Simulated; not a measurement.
# H_i (antibonding, by N) (+1) in a 54-atom cell of GaN (F-43m), part 2 of 2

Wanted: the geometry of H_i (antibonding, by N) at charge +1 in GaN (F-43m), and the states that it brings. We take a cell of 54 host atoms with 1 H put in.

Plane-wave PAW DFT, r2SCAN; relaxation and single points of a defect supercell at fixed charge in a uniform background.

So far: Starting point; Relaxing the atoms, r2SCAN.

## 3. Levels and charges at this geometry

Level of this step: plane-wave PAW DFT, r2SCAN; single point of a charged defect supercell on the structure relaxed with r2SCAN; PAW set soft_1.

This run also reports how far each state near the gap is spread.

qp1.point/input.yaml reads:

```yaml
crystal:
  checkpoint: "../qp1.relax.run"
  host: checkpoint
total_charge: 1
basis:
  ecutwfc: 500
  xc_grid: 2
hamiltonian:
  xc: r2scan
  pseudopotentials: { kind: paw, paw: { folder: soft_1 } }
kpoints:
  mp_grid: { grid: [2, 2, 2], shift: [0.5, 0.5, 0.5] }
scf:
  occupations: { method: fixed }
  max_iter: 80
output:
  forces: true
  eigenvalues: true
  charged_corrections:
    epsilon: 6.0
    static_epsilon: 10.56
    defect_position: [0.460716, 0.460716, 0.284518]
  eigenstates: { localisation: true }
  populations: true
  band_densities: [{ bands: [v1, v1] }, { bands: [c1, c1] }]
  write_density: true
  write_potential: true
  volumetric_format: npy
checkpoint:
  read: "../qp1.relax.run"
  write: "../qp1.point.run"
  compress: false
  write_wavefunctions: false
  write_every: 100000
```

Command:

```console
$ dft run input.yaml --threads 4 --pin off --max-ram 7536MiB --backend cpu --events-out ev --progress --plain --runs-dir out
```

Numbers of over 12 decimals in the logs are rounded to 6 here.

Output:

```text
[...]
crystal.checkpoint: the structure is that of <dir>, a `relax` run, at its step 6: its result, under r2scan at a charge of 1 e; 55 atoms read, 0 with a starting moment; crystal.structure_sha256 for this input is
[...]
Crystal: 55 atoms, lattice volume = 560.704 Å³
Basis set: ecut = 500 eV, 14211 PW (Γ), exchange–correlation on 144×144×144 points (8 copies of the dense FFT grid, shifted against one another)
Bands: 298, of which v1, the nominal top of the filled ones, is band 243 counted from 1 (242 counted from 0)
Symmetry: 1 space group operations
[...]
k-points: 4 of 8 (time reversal used)
[...]
SCF iter   1: F=—  HF=-112785.354835 eV  |F-HF|=—  |Δ(HF+E_count)|=         —  Δρ=1.77e-6  dr2=1.43e-8  dr2_τ=2.73e-10  ethr=9.28e-12  ⟨swp⟩=3.0  Hψ=2933  notcnv=0
[...]
SCF iter   2: F=-112785.354835 eV  HF=-112785.354835 eV  |F-HF|=3.83e-9  |Δ(HF+E_count)|=   6.75e-9  Δρ=1.19e-6  dr2=6.41e-9  dr2_τ=1.23e-10  ethr=2.93e-12  ⟨swp⟩=6.0  Hψ=5929  notcnv=0
SCF 1 converged in 2 iterations: F = -112785.354835 eV  dr2 = 6.41e-9
[...]
SCF converged after 2 iterations
Free energy (F): -112785.354835 eV
[...]
Internal energy: -112785.354835 eV  (E = F + TS)
E sigma→0 (E₀):  -112785.354835 eV
Fermi energy:    10.854029 eV
[...]
--- Forces (eV/Å), atoms counted from 1 ---
  atom   1  Ga     0.00043547     0.00038497    -0.00105199
  atom   2  N     -0.00081268    -0.00045344     0.00042336
  [... 23 atoms left out ...]
  atom  26  N      0.00218962     0.00200294    -0.00014318
  atom  27  Ga    -0.00049391     0.00031854     0.00736309
  atom  28  N     -0.01726969    -0.01673664     0.01298389
  [... 3 atoms left out ...]
  atom  32  N      0.00203705     0.00063512    -0.00052566
  atom  33  Ga    -0.00763620     0.00049410    -0.00010233
  [... 9 atoms left out ...]
  atom  43  Ga     0.00506498     0.00088447    -0.00017746
  atom  44  N      0.00016809     0.00182680    -0.00048716
  atom  45  Ga    -0.00010050    -0.00725325    -0.00043402
  [... 3 atoms left out ...]
  atom  49  Ga     0.00044745     0.00079928    -0.00434128
  [... 5 atoms left out ...]
  atom  55  H      0.00804275     0.00674923    -0.01105105
  max |Σ_I F_I| component: 2.50e-4 eV/Å
--- Charged-cell corrections in eV (Makov–Payne, q = +1.000 e, ε = 6.000 of the electrons, 10.560 with the ions) ---
[...]
E_corr1          = +0.420306  (monopole, q²α_M/2εL)
  F Makov-Payne    = n/a  (the rows are of the electrons' constant alone; dft place-levels tells what screens the charge)
[...]
--- Band table (eV) ---
[...]
[... further k-points left out ...]
--- Löwdin populations: 55 sites ---
  site symbol       q [e]
     0     Ga     12.1253
     1      N      5.8217
  [... 23 atoms left out ...]
    25      N      5.8287
    26     Ga     12.1139
    27      N      5.8041
  [... 3 atoms left out ...]
    31      N      5.8287
    32     Ga     12.1142
  [... 9 atoms left out ...]
    42     Ga     12.1363
    43      N      5.8287
    44     Ga     12.1142
  [... 3 atoms left out ...]
    48     Ga     12.1363
  [... 5 atoms left out ...]
    54      H      0.6733
  spilling = 0.001658 (of n_electrons = 486.000000)
--- Band densities, each state counted as filled ---
  window                                       electrons  max residual (eV)  cut levels
  bands: [v1, v1]                               2.000000             3.1e-9           0
  bands: [c1, c1]                               2.000000             2.2e-5           0
```

Run time: 26 s. Hardware: 4 threads of Intel Xeon Platinum 8488C (Sapphire Rapids), shared host; peak memory 4 GiB.

States next to the filling edge at the first k-point, on the run's own zero (eigenstates.tsv). The participation number counts the atoms that a state is spread over, of 55; bands count from 0.

```csv
spin,band,energy (eV),occupation,participation,largest share on,share
both,237,10.070,2.00,33.3,N16,0.04
both,238,10.165,2.00,34.0,N2,0.05
both,239,10.314,2.00,35.8,N54,0.04
both,240,10.332,2.00,37.3,N2,0.04
both,241,10.829,2.00,32.9,N14,0.04
both,242,10.854,2.00,34.7,N50,0.04
both,243,14.281,0.00,53.1,Ga29,0.03
both,244,15.518,0.00,40.6,Ga29,0.07
both,245,15.685,0.00,47.0,Ga29,0.05
both,246,15.691,0.00,50.9,Ga33,0.03
both,247,15.902,0.00,36.3,Ga29,0.09
```

Under r2SCAN at the first k-point of a 2×2×2 shifted mesh, the highest filled state is spread over 35 of 55 atoms, and the lowest empty one, 3.43 eV above it, is spread over 53 of 55 atoms.

Löwdin populations of the atoms near the centre, and their excess over far atoms of the same element, which can also hold differences between inequivalent host sites (the log counts sites from 0):

```csv
atom,distance from the centre (Å),electrons,excess
H55,0.18,0.673,-
N28,0.85,5.804,-0.019
Ga45,1.96,12.114,-0.010
Ga33,1.97,12.114,-0.010
Ga27,1.97,12.114,-0.010
N44,2.34,5.829,0.006
N32,2.34,5.829,0.006
N26,2.34,5.829,0.006
```

Smooth density of the highest filled band in the ac plane at fractional y = 0.461, through the centre, with atoms of N and H within 0.45 Å of it.

Ten steps, logarithmic in the rise over the least value, from '0' (0.000 Å⁻³) to '9' (0.059 Å⁻³), each cell a mean:
```
13454311012333211013442100
00122210000011101100111000
10000001110000012210000001
32000013442000024542000013
65300014675100025775000024
79720013699521014799410014
69963102589753102699842103
36764210246654210357753101
13444210013343211024443210
00122210000111111101121111
10000000000000012210000012
43000000110000013442000024
76300001342000024674000025
89731001466300014798410025
69963101367521002589842003
36775210135532000357753101
13454210011232000024543100
00122100000121000001221000
21000012210000012210000012
43100013442000023431000134
77300014676200024674000135
89731013799521014798410025
79974102579753102589742014
46875310246654210257753101
```
Columns run along a (9.3 Å), rows up along c (9.3 Å). Atoms in or near the plane, at fractional coordinates: N at (0.08, 0.08), N at (0.08, 0.42), N at (0.09, 0.74), N at (0.42, 0.09), N at (0.42, 0.40), N at (0.42, 0.74), N at (0.75, 0.09), N at (0.75, 0.42), N at (0.75, 0.75), H at (0.47, 0.26).

Smooth density of the lowest empty band in the ac plane at fractional y = 0.461, through the centre, with atoms of N and H within 0.45 Å of it.

Ten steps, logarithmic in the rise over the least value, from '0' (0.03 × 1e-2 Å⁻³) to '9' (2.86 × 1e-2 Å⁻³), each cell a mean:
```
64212466653224566643224677
65301456665202456653014677
65311245665322345543123566
54211123454322222342012345
56520100366411100455301223
68862220368741221477632211
57874344367863343467743443
46764566545664455445544555
54333577764334566542124566
54202577775312456553003566
54312467766432345543102345
44212345554332223443001124
56521221466412211566301102
67752320489851221477632323
57764443479984343467754444
55654455457875455445655565
54222456654554566542124566
64201356665566666653003566
54311345555567666543212345
43211122344445554432111223
45520100356423331355301101
57752221477742331478732221
57764444468764454478854443
45554456546655565556654665
```
Columns run along a (9.3 Å), rows up along c (9.3 Å). Atoms in or near the plane, at fractional coordinates: N at (0.08, 0.08), N at (0.08, 0.42), N at (0.09, 0.74), N at (0.42, 0.09), N at (0.42, 0.40), N at (0.42, 0.74), N at (0.75, 0.09), N at (0.75, 0.42), N at (0.75, 0.75), H at (0.47, 0.26).

Valence density in the ac plane at fractional y = 0.461, through the centre, with atoms of N and H within 0.45 Å of it. It is the smooth field of the valence electrons, not physical close to the nuclei.

Ten even steps from '_' (0.1 e/Å³) to '@' (3.1 e/Å³), each cell a mean:
```
__........__________........__________......________
____________________________________________________
____________________________________________________
....____________......____________......____________
--==::__________::----..________..--==--..________..
==%%##--________::**%%++::______..--%%%%==..______..
--%%@@**::______..==@@%%==..______::**@@##::______..
..--++++::..____..::==++==..______..::====::..______
__........__________........__________......________
____________________________________________________
____________________________________________________
....______________..______________......__________..
====::__________..----..________..--==--..________..
++@@##--________::++%%++::______..--##%%++..______..
--%%@@++..______..++@@@@==..______::**@@##--..____..
..--++==::________::**%%++::______..::==++::..______
__........__________::++++::__________......________
______________________::==::________________________
________________________....________________________
....____________......____________......__________..
--==::__________::====::________..--==--..________..
++%%##--________::**@@++::______..--##%%==..______..
--%%@@++::______..==@@%%==..______::**@@##::______..
..--++==::..______..--++--..______..::====::..______
```
Columns run along a (9.3 Å), rows up along c (9.3 Å). Atoms in or near the plane, at fractional coordinates: N at (0.08, 0.08), N at (0.08, 0.42), N at (0.09, 0.74), N at (0.42, 0.09), N at (0.42, 0.40), N at (0.42, 0.74), N at (0.75, 0.09), N at (0.75, 0.42), N at (0.75, 0.75), H at (0.47, 0.26).

## 4. Summary of results

```json
{
  "charge": "+1",
  "total moment": "none, the run has no spin polarisation",
  "energy gained in the first finished relaxation of this state as set up": "2.58 eV, from the start as set up",
  "largest displacement from the places given at the start": "0.17 Å",
  "neighbours of H55": "N 1.03, Ga 2.01, Ga 2.01, Ga 2.01, N 2.23, N 2.23, N 2.23 Å",
  "highest filled state at the first k-point": "spread over 35 of 55 atoms",
  "lowest empty state at the first k-point": "3.43 eV above it, spread over 53 of 55 atoms"
}
```

In words: At charge +1 the cell relaxes by 2.58 eV from its start (a figure that depends in part on that start) in its first finished relaxation; after the last one (r2SCAN) atoms stand up to 0.17 Å from the places given at the start; at the first k-point the highest filled state is spread over 35 of 55 atoms and the lowest empty one lies 3.43 eV above it. The energy fell by 2.582 eV from the randomly displaced start; against the sites as typed, H55 ends farthest off, by 0.17 Å, once the mean shift is taken out. Keep in mind: r2SCAN makes the gap too small and tends to spread out bound carriers.

[Logs are printed without paths, hosts, clocks, repeated set-up lines and the standing remarks that a program may print on its own settings, such as how far it seeks lower states.]

[Hosts, paths, dates, database ids (printed as entryN), source tags and the programs' standing remarks are cut or masked in the printed files.]

[A defect's name tells the site on which it was built; relaxed atoms can leave that site.]

[For some hosts the program warned that the k-mesh of the response run may be too coarse for force constants and the static dielectric constant; such warnings are not shown here.]
